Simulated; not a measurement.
# What other settings do to the phonons of (CdS)2(ZnSe)2 [0001] superlattice, started as wurtzite

Wanted: the effect of changed and faulty phonon settings on (CdS)2(ZnSe)2 [0001] superlattice, started as wurtzite.

Program: an electronic-structure code. Level of theory: DFT PBEsol, scalar-relativistic, plane waves, PAW. Results are calculated unless marked as measured.

The structure was built from a prototype and need not be the compound's stable phase.

## (1) Set-up

It takes space group P3m1 (No. 156, trigonal). The conventional cell has a = 4.029 Å, b = 4.029 Å, c = 13.367 Å, α = 90.00°, β = 90.00°, γ = 120.00°. Nearest to Cd lie 1 S at 2.50 Å and 3 Se at 2.58 Å. Nearest to Cd lie 4 S at 2.50 to 2.52 Å. Nearest to S lie 4 Cd at 2.50 Å. S has 3 Zn at 2.42 Å and 1 Cd at 2.52 Å nearest. Se has 4 Zn at 2.45 to 2.46 Å nearest. Nearest to Se lie 1 Zn at 2.43 Å and 3 Cd at 2.58 Å. Farther neighbours and most contacts between anions are not listed.

## (2) Zone-centre response

The cell comes from relaxations at this level that are not shown. The zone centre is the only wavevector solved here; it holds the modes that light can see, as far as symmetry allows. The response to a homogeneous field gives the Born charges and the dielectric tensor.

Input file input.yaml:

```yaml
crystal:
  lattice:
    - [4.0294736138, 0.0, 0.0]
    - [-2.0147368069, 3.4896265134, 0.0]
    - [0.0, 0.0, 13.3670113207]
  atoms:
    - { symbol: Cd, position: [0.3333333333, 0.6666666667, 0.0049716669] }
    - { symbol: Cd, position: [0.6666666667, 0.3333333333, 0.2608847083] }
    - { symbol: S, position: [0.3333333333, 0.6666666667, 0.1919289278] }
    - { symbol: S, position: [0.6666666667, 0.3333333333, 0.4494968152] }
    - { symbol: Se, position: [0.3333333333, 0.6666666667, 0.6815564663] }
    - { symbol: Se, position: [0.6666666667, 0.3333333333, 0.9223677975] }
    - { symbol: Zn, position: [0.3333333333, 0.6666666667, 0.4984155863] }
    - { symbol: Zn, position: [0.6666666667, 0.3333333333, 0.7403780315] }
kpoints:
  mp_grid: { grid: [6, 6, 2] }
hamiltonian:
  xc: pbesol
scf:
  occupations: { method: fixed }
output:
  eigenvalues: true
phonons:
  method: dfpt
  dielectric: true
  rigid_motions: translations
```

Launch:

```console
> dft run input.yaml --threads 4 --pin off --max-ram 14336MiB --backend cpu --events-out ev --progress --plain --runs-dir out
```

Numbers of over 12 decimals in the logs are rounded to 6 here.

What it wrote:

```text
Engine: dft, x86_64-unknown-linux-gnu
Pseudopotentials: kind: paw
Pseudopotential: Cd, paw, valence charge 20, recommended cutoff 420 eV (normal), Cd.paw
Pseudopotential: S, paw, valence charge 6, recommended cutoff 420 eV (normal), S.paw
Pseudopotential: Se, paw, valence charge 16, recommended cutoff 420 eV (normal), Se.paw
Pseudopotential: Zn, paw, valence charge 12, recommended cutoff 420 eV (normal), Zn.paw
Functional definition: PBEsol
  exchange = pbesol_x
  correlation = pbesol_c
Crystal: 8 atoms, lattice volume = 187.958 Å³
Basis set: ecut = 420 eV, 3669 PW (Γ), exchange–correlation on 54×54×180 points (8 copies of the dense FFT grid, shifted against one another)
Bands: 65, of which v1, the nominal top of the filled ones, is band 54 counted from 1 (53 counted from 0)
Symmetry: 6 space group operations
k-points: 26 of 72 (irreducible under 2 space group operations, time reversal used)
Non-local potential: Cd, projectors of the file, l = 0: 3, l = 1: 2, l = 2: 2, l = 3: 1
Non-local potential: S, projectors of the file, l = 0: 2, l = 1: 2, l = 2: 2
Non-local potential: Se, projectors of the file, l = 0: 2, l = 1: 2, l = 2: 3, l = 3: 1
Non-local potential: Zn, projectors of the file, l = 0: 2, l = 1: 2, l = 2: 3, l = 3: 1
PAW form: soft (Blöchl's): semilocal exchange-correlation on the pseudo side does not see the compensation charge
PAW frozen core: Cd, regenerated for the run's functional, and the local potential with it (the file was generated under x = pbe(κ = 0.804, μ = 0.219515), c = pbe(β = 0.066725))
PAW frozen core: S, regenerated for the run's functional, and the local potential with it (the file was generated under x = pbe(κ = 0.804, μ = 0.219515), c = pbe(β = 0.066725))
PAW frozen core: Se, regenerated for the run's functional, and the local potential with it (the file was generated under x = pbe(κ = 0.804, μ = 0.219515), c = pbe(β = 0.066725))
PAW frozen core: Zn, regenerated for the run's functional, and the local potential with it (the file was generated under x = pbe(κ = 0.804, μ = 0.219515), c = pbe(β = 0.066725))
PAW one-centre angular grid: Cd, 590 points (default); XC on 64 Gauss nodes
PAW one-centre angular grid: S, 110 points (default); XC on 64 Gauss nodes
PAW one-centre angular grid: Se, 590 points (default); XC on 64 Gauss nodes
PAW one-centre angular grid: Zn, 590 points (default); XC on 64 Gauss nodes
Initial density: superposition of atomic densities (neutral atoms: chi_scale 0, normalization atom), corrected by the library's trained network
Initial wavefunctions: pseudopotential atomic-orbital guess
Functional: x = pbesol(κ = 0.804, μ = 0.123457), c = pbesol(β = 0.046)
SCF iter   1: F=—  HF=-35553.179586 eV  |F-HF|=—  |Δ(HF+E_count)|=         —  Δρ=4.54e-3  dr2=4.98e-2  ethr=1.77e-3  ⟨swp⟩=5.0  Hψ=5075  notcnv=0  defer=230
preconditioner: auto → Resta (q_TF=auto, 2.488 Å⁻¹)  ε∞=5.3  [insulator: Δε(μ)=0.618 eV  Ē_g=11.111 eV  n_scr=52 (ndim 8)  ℏωp=23.0 eV  f_vac=0.116  ε∞_Penn≈5.3]
SCF iter   2: F=—  HF=-35553.167989 eV  |F-HF|=—  |Δ(HF+E_count)|=   1.16e-2  Δρ=1.72e-3  dr2=9.27e-3  ethr=4.61e-5  ⟨swp⟩=2.5  Hψ=2845  notcnv=0  defer=234
SCF iter   3: F=—  HF=-35553.166290 eV  |F-HF|=—  |Δ(HF+E_count)|=   1.70e-3  Δρ=9.48e-4  dr2=1.44e-3  ethr=8.58e-6  ⟨swp⟩=2.0  Hψ=2470  notcnv=0  defer=234
SCF iter   4: F=—  HF=-35553.165948 eV  |F-HF|=—  |Δ(HF+E_count)|=   3.42e-4  Δρ=3.61e-4  dr2=2.74e-4  ethr=1.33e-6  ⟨swp⟩=2.0  Hψ=2174  notcnv=0  defer=233
SCF iter   5: F=—  HF=-35553.166039 eV  |F-HF|=—  |Δ(HF+E_count)|=   9.09e-5  Δρ=1.27e-4  dr2=4.90e-5  ethr=2.54e-7  ⟨swp⟩=2.0  Hψ=2146  notcnv=0  defer=173
SCF iter   6: F=—  HF=-35553.166071 eV  |F-HF|=—  |Δ(HF+E_count)|=   3.18e-5  Δρ=4.88e-5  dr2=5.37e-6  ethr=4.54e-8  ⟨swp⟩=2.0  Hψ=2744  notcnv=0  defer=142
SCF iter   7: F=—  HF=-35553.166141 eV  |F-HF|=—  |Δ(HF+E_count)|=   6.97e-5  Δρ=1.93e-5  dr2=7.71e-7  ethr=4.97e-9  ⟨swp⟩=2.0  Hψ=2744  notcnv=0  defer=142
SCF iter   8: F=—  HF=-35553.166142 eV  |F-HF|=—  |Δ(HF+E_count)|=   1.05e-6  Δρ=9.65e-6  dr2=1.44e-7  ethr=7.13e-10  ⟨swp⟩=2.0  Hψ=2744  notcnv=0  defer=142
SCF iter   9: F=—  HF=-35553.166142 eV  |F-HF|=—  |Δ(HF+E_count)|=   1.50e-7  Δρ=6.44e-6  dr2=5.66e-8  ethr=1.33e-10  ⟨swp⟩=2.0  Hψ=2334  notcnv=0  defer=142
SCF iter  10: F=—  HF=-35553.166142 eV  |F-HF|=—  |Δ(HF+E_count)|=   1.55e-8  Δρ=1.99e-6  dr2=8.56e-9  ethr=5.24e-11  ⟨swp⟩=2.0  Hψ=2199  notcnv=0  defer=142
SCF iter  11: F=—  HF=-35553.166142 eV  |F-HF|=—  |Δ(HF+E_count)|=   1.13e-8  Δρ=5.47e-7  dr2=9.15e-10  ethr=7.92e-12  ⟨swp⟩=2.0  Hψ=2422  notcnv=0  defer=142
SCF iter  12: F=—  HF=-35553.166142 eV  |F-HF|=—  |Δ(HF+E_count)|=   1.28e-9  Δρ=2.02e-7  dr2=1.07e-10  ethr=1.00e-12  ⟨swp⟩=2.0  Hψ=2328  notcnv=0  defer=142
SCF iter  13: F=-35553.166142 eV  HF=-35553.166142 eV  |F-HF|=7.28e-12  |Δ(HF+E_count)|=  9.46e-11  Δρ=4.91e-8  dr2=7.58e-12  ethr=1.00e-12  ⟨swp⟩=12.8  Hψ=10335  notcnv=0
SCF 1 converged in 13 iterations: F = -35553.166142 eV  dr2 = 7.58e-12
  greatest PAW one-centre occupation: 1.000 electrons in one spin orbital (limit 2), on the Cd atom at site 0 (counted from 0), in its partial waves of l = 0
DFPT response loops at Γ: preconditioner auto → Resta (q_TF=auto, 2.488 Å⁻¹)  ε∞=9.4 (no band partly filled); β = 1.00, the filter's whole step (`scf.mixing.beta` (0.50) is not read by the response loops at its default; to damp them type it under 1.00, their step now; it binds the ground state too); Broyden in place of MSR1
── the response to a field inside a basis, on 18×18×6 k-points: an SCF that follows is theirs, and a resumed run solves both again ──
Bands: 55, of which v1, the nominal top of the filled ones, is band 54 counted from 1 (53 counted from 0)
k-points: 513 of 1944 (irreducible under 2 space group operations, time reversal used)
Initial density: handed on by an earlier stage of this run
Initial wavefunctions: pseudopotential atomic-orbital guess (no wavefunctions were taken with the density)
Eigensolver: Dense (513 Hₖ)
SCF iter   1: F=—  HF=-35552.867997 eV  |F-HF|=—  |Δ(HF+E_count)|=         —  Δρ=5.92e-4  dr2=3.18e-4  ethr=1.00e-1
preconditioner: auto → Resta (q_TF=auto, 2.488 Å⁻¹)  ε∞=7.5  [insulator: Δε(μ)=0.821 eV  Ē_g=9.030 eV  n_scr=52 (ndim 8)  ℏωp=23.0 eV  f_vac=0.105  ε∞_Penn≈7.5]
SCF iter   2: F=—  HF=-35552.867993 eV  |F-HF|=—  |Δ(HF+E_count)|=   3.63e-6  Δρ=2.65e-4  dr2=6.84e-5  ethr=2.94e-7
SCF iter   3: F=—  HF=-35552.868009 eV  |F-HF|=—  |Δ(HF+E_count)|=   1.58e-5  Δρ=1.47e-4  dr2=2.67e-5  ethr=6.33e-8
SCF iter   4: F=—  HF=-35552.868016 eV  |F-HF|=—  |Δ(HF+E_count)|=   6.59e-6  Δρ=3.55e-5  dr2=3.12e-6  ethr=2.47e-8
SCF iter   5: F=—  HF=-35552.868016 eV  |F-HF|=—  |Δ(HF+E_count)|=   7.75e-7  Δρ=1.39e-5  dr2=5.63e-7  ethr=2.89e-9
SCF iter   6: F=-35552.868017 eV  HF=-35552.868017 eV  |F-HF|=2.70e-8  |Δ(HF+E_count)|=   4.95e-7  Δρ=5.09e-6  dr2=5.11e-8  ethr=5.21e-10
SCF 1 converged in 6 iterations: F = -35552.868017 eV  dr2 = 5.11e-8
DFPT response loops at Γ: preconditioner auto → Resta (q_TF=auto, 2.488 Å⁻¹)  ε∞=8.5 (no band partly filled); β = 1.00, the filter's whole step (`scf.mixing.beta` (0.50) is not read by the response loops at its default; to damp them type it under 1.00, their step now; it binds the ground state too); Broyden in place of MSR1
WARN: field response: inside a basis, on 18×18×6 points, no mesh in reach settles it: take ε∞, Z* and everything formed from them with what they may err, as stated (eps_inf_uncertainty, zstar_uncertainty_e), and compare with field_mesh: kpoints on a denser kpoints.mp_grid
WARN: field response: ε∞ stands inside a basis, on 18×18×6 points; the force constants stand on the 6×6×2 k-mesh, whose period is 8.81 times the interband length at k = (0.0000, 0.0000, 0.0000), direct gap 0.680 eV, under 14: take them and everything formed from them as unconverged, and compare with a denser kpoints.mp_grid
SCF converged after 13 iterations
Free energy (F): -35553.166142 eV
Harris-Foulkes:  -35553.166142 eV  (|F-HF|=7.28e-12)
Internal energy: -35553.166142 eV  (E = F + TS)
E sigma→0 (E₀):  -35553.166142 eV
Fermi energy:    7.285649 eV
--- Per-component energies (eV) ---
  E_band       = -1769.690063
  E_kinetic    = 1723.530972
  E_local      = -17884.712164  (includes V_loc(G=0)·N_el)
  E_nonlocal   = 176.726672
  E_hartree    = 8289.891933
  E_xc         = -1020.615497
  E_vxc        = -917.370603  (∫ρ·V_xc dr)
  E_paw        = -16514.826111  (= ΣΔE_a)
  E_vpaw       = -1447.646926  (= ΣTr[D̂ρ^β])
  E_aug_tail   = -0.001831  (compensation charges beyond the density's cutoff)
  E_ewald      = -10327.579544
  E_core_change = 4.419429  (= ΣΔE_core)
  E_smearing   = -0.000000  (= −TS)
  E_closure    = 0.000000  (closes the sum)
  Σ components = -35553.166142   (vs F -35553.166142, Δ=0.00e0)
--- Band table (eV; the first three rows and the last of 26) ---
  k-point 0: bands = [... 50 lower, 6.5467, 6.7469, 7.2856, 7.2856, 7.9659, 9.1516, 9.7032, 10.1192, ... 7 higher]
  k-point 1: bands = [... 50 lower, 6.6157, 6.6157, 7.2728, 7.2728, 8.8157, 9.0280, 9.3576, 10.0561, ... 7 higher]
  k-point 2: bands = [... 50 lower, 6.1176, 6.2299, 6.6365, 7.0478, 9.1859, 10.0566, 10.5743, 10.8791, ... 7 higher]
  k-point 25: bands = [... 50 lower, 5.1218, 5.5557, 5.6761, 5.8325, 10.3506, 10.6290, 11.1894, 11.4441, ... 7 higher]
--- Phonons (Γ-DFPT): 16 representative perturbations + reference, on 26 of 72 k-points (Σ response iterations 64) ---
  k mesh reduced under 2 symmetry operations, with k and −k counted as one. Each operation leaves every solved perturbation unchanged. A smaller set is not considered because the run solves the response to a homogeneous field
  ASR residual: 6.561e-5 → 0.000e0 eV/Å²; symmetrization residual: 7.768e-5 eV/Å²
  ASR residual per site (eV/Å²): 3.13e-5 3.14e-5 6.56e-5 5.53e-5 1.05e-5 4.44e-5 2.12e-5 2.85e-5
  Γ frequencies (cm⁻¹): 0.00 0.00 0.00 33.31 33.31 36.67 36.67 52.31 52.31 105.72 107.89 158.04 185.23 185.23 200.93 200.93 213.42 221.20 221.20 224.66 249.41 249.41 277.64 302.75
  ε∞ (high-frequency dielectric tensor):
        6.924006     0.000000     0.000000
        0.000000     6.924006     0.000000
        0.000000     0.000000     7.049346
  ε⁰ (static dielectric tensor: ions relaxed, cell fixed):
       10.186916    -0.000000     0.000000
       -0.000000    10.186916     0.000000
        0.000000     0.000000    10.324907
  ε⁰ − ε∞ (ionic part):
        3.262910    -0.000000     0.000000
       -0.000000     3.262910     0.000000
        0.000000     0.000000     3.275561
  softest optical mode at Γ: 33.31 cm⁻¹; the repairs (sum rule, projections) moved no ω² at Γ by more than (4.05 cm⁻¹)²
  Born effective charges Z* (e; rows j = field, columns β = displacement):
    site 0:
         2.00307    0.00000    0.00000
        -0.00000    2.00307   -0.00000
         0.00000    0.00000    2.22601
    site 1:
         2.04658    0.00000    0.00000
        -0.00000    2.04658    0.00000
         0.00000    0.00000    2.34775
    site 2:
        -2.04171   -0.00000   -0.00000
        -0.00000   -2.04171   -0.00000
        -0.00000   -0.00000   -2.40465
    site 3:
        -2.16617    0.00000   -0.00000
        -0.00000   -2.16617    0.00000
        -0.00000    0.00000   -2.19087
    site 4:
        -1.99690    0.00000   -0.00000
        -0.00000   -1.99690   -0.00000
        -0.00000   -0.00000   -1.90353
    site 5:
        -1.87261    0.00000   -0.00000
        -0.00000   -1.87261    0.00000
        -0.00000   -0.00000   -2.16282
    site 6:
         2.07611    0.00000    0.00000
        -0.00000    2.07611   -0.00000
         0.00000   -0.00000    2.06881
    site 7:
         1.95164   -0.00000    0.00000
         0.00000    1.95164    0.00000
         0.00000    0.00000    2.01929
  Z* charge neutrality: 2.694e-2 e pre-enforcement
  solved inside a basis spanned on kpoints, on 18×18×6 k-points, which do not settle them: ε∞ is read to err by 1.1e-1, Z* by 5.1e-2 e (field_mesh: kpoints solves on kpoints); Z* is corrected for what the basis lacks
  optical modes at Γ without the LO–TO term, one row a degenerate level:
      ω (cm⁻¹)  modes    IR ((D/Å)²/amu)
         33.31      2             0.0055
         36.67      2             0.0063
         52.31      2             0.0002
        105.72      1             0.0621
        107.89      1             0.0044
        158.04      1             0.0032
        185.23      2             3.4037
[...]
optical modes at Γ + LO–TO along q̂ = [1.0000, 0.0000, 0.0000]:
      ω (cm⁻¹)  modes    IR ((D/Å)²/amu)
[...]
optical modes at Γ + LO–TO along q̂ = [0.0000, 1.0000, 0.0000]:
      ω (cm⁻¹)  modes    IR ((D/Å)²/amu)
[...]
optical modes at Γ + LO–TO along q̂ = [0.0000, 0.0000, 1.0000]:
      ω (cm⁻¹)  modes    IR ((D/Å)²/amu)
[...]
52.31      2             0.0002
        106.02      1             0.0241
        107.92      1             0.0023
        158.05      1             0.0009
        185.23      2             3.4037
        200.93      2             5.9455
        221.20      2            10.9587
        223.56      1             0.1261
        239.45      1             4.1440
        249.41      2             5.9078
        297.34      1             6.3200
        305.51      1             4.5202
```

Elapsed: 6.2 min, on 4 threads of AMD EPYC 9R14 (Zen 4), shared host; peak memory 8.9 GiB; 23 min of CPU time.

In the SCF lines HF is the Harris–Foulkes energy and dr2 the Hartree energy of the density residual, in eV; the loop may stop once dr2 is under the threshold and the program's other checks hold. Hψ counts applications of the Hamiltonian.

This step gave:

| Item | Value |
| --- | --- |
| gap on the k-mesh | 0.6802 eV |
| volume per atom | 23.49 Å³ |
| sum-rule residual before enforcement | 6.56e-5 eV/Å² |
| miss of the charge sum rule | 0.02694 e |
| estimated error of the dielectric tensor | 0.1138 |
| estimated error of the Born charges | 0.05147 e |
| point group | 3m |
| highest optical mode at the zone centre (no LO-TO term) | 302.8 cm⁻¹ |
| lowest optical zone-centre mode | 33.31 cm⁻¹ |
| mean high-frequency dielectric constant | 6.966 |
| largest Born charge (third of the trace) | -2.174 e |
| mean static dielectric constant | 10.23 |
| top of the zone-centre spectrum with the field | 305.5 cm⁻¹ |

Without the LO-TO term. Patterns of degenerate modes are one choice out of their space. Modes at Γ, with each element's share of the kinetic energy:

| mode | frequency (cm⁻¹) | symmetry | Cd % | S % | Se % | Zn % |
| --- | --- | --- | --- | --- | --- | --- |
| 1 | 0.0 | acoustic | 39 | 11 | 27 | 23 |
| 2 | 0.0 | acoustic | 39 | 11 | 27 | 23 |
| 3 | 0.0 | acoustic | 39 | 11 | 27 | 23 |
| 4 | 33.3 | E | 65 | 8 | 22 | 5 |
| 5 | 33.3 | E | 65 | 8 | 22 | 5 |
| 6 | 36.7 | E | 36 | 10 | 26 | 28 |
| 7 | 36.7 | E | 36 | 10 | 26 | 28 |
| 8 | 52.3 | E | 3 | 18 | 14 | 65 |
| 9 | 52.3 | E | 3 | 18 | 14 | 65 |
| 10 | 105.7 | A1 | 58 | 7 | 19 | 16 |
| 11 | 107.9 | A1 | 38 | 6 | 28 | 28 |
| 12 | 158.0 | A1 | 38 | 1 | 16 | 44 |
| 13 | 185.2 | E | 38 | 0 | 62 | 0 |
| 14 | 185.2 | E | 38 | 0 | 62 | 0 |
| 15 | 200.9 | E | 0 | 0 | 48 | 51 |
| 16 | 200.9 | E | 0 | 0 | 48 | 51 |
| 17 | 213.4 | A1 | 3 | 6 | 42 | 49 |
| 18 | 221.2 | E | 0 | 71 | 0 | 28 |
| 19 | 221.2 | E | 0 | 71 | 0 | 28 |
| 20 | 224.7 | A1 | 4 | 3 | 60 | 33 |
| 21 | 249.4 | E | 19 | 81 | 0 | 0 |
| 22 | 249.4 | E | 19 | 81 | 0 | 0 |
| 23 | 277.6 | A1 | 13 | 75 | 7 | 5 |
| 24 | 302.8 | A1 | 7 | 91 | 0 | 2 |

Displacements in mode 5 (33.3 cm⁻¹), the largest set to 1:
```
Cd1  0.00  1.00  0.00
Cd2  0.00 -0.85  0.00
S3   0.00 -0.76  0.00
S4   0.00 -0.45  0.00
Se5  0.00 -0.14  0.00
Se6  0.00  0.91  0.00
Zn7  0.00 -0.45  0.00
Zn8  0.00 -0.14  0.00
```

Displacements in mode 9 (52.3 cm⁻¹), the largest set to 1:
```
Cd1  0.00  0.06  0.00
Cd2  0.00 -0.19  0.00
S3   0.00 -0.15  0.00
S4   0.00  0.86  0.00
Se5  0.00 -0.49  0.00
Se6  0.00  0.03  0.00
Zn7  0.00  1.00  0.00
Zn8  0.00 -0.58  0.00
```

Before it was imposed, the acoustic sum rule was missed by 6.6e-5 eV/Å² and the charge sum rule by 0.027 e. Small misses are needed for a sound result but don't prove that mesh and cutoff are converged. The lowest optical mode is real, 33.3 cm⁻¹.

The log warns of the k mesh: “the force constants stand on the 6×6×2 k-mesh, whose period is 8.81 times the interband length at k = (0.0000, 0.0000, 0.0000), direct gap 0.680 eV, under 14: take them and everything formed from them as unconverged”.

[end of part 1 of 2]

[Logs are printed without paths, hosts, clocks, repeated set-up lines and the standing remarks that a program may print on its own settings, such as how far it seeks lower states.]

[Hosts, paths, dates, database ids (printed as entryN), source tags and the programs' standing remarks are cut or masked in the printed files.]
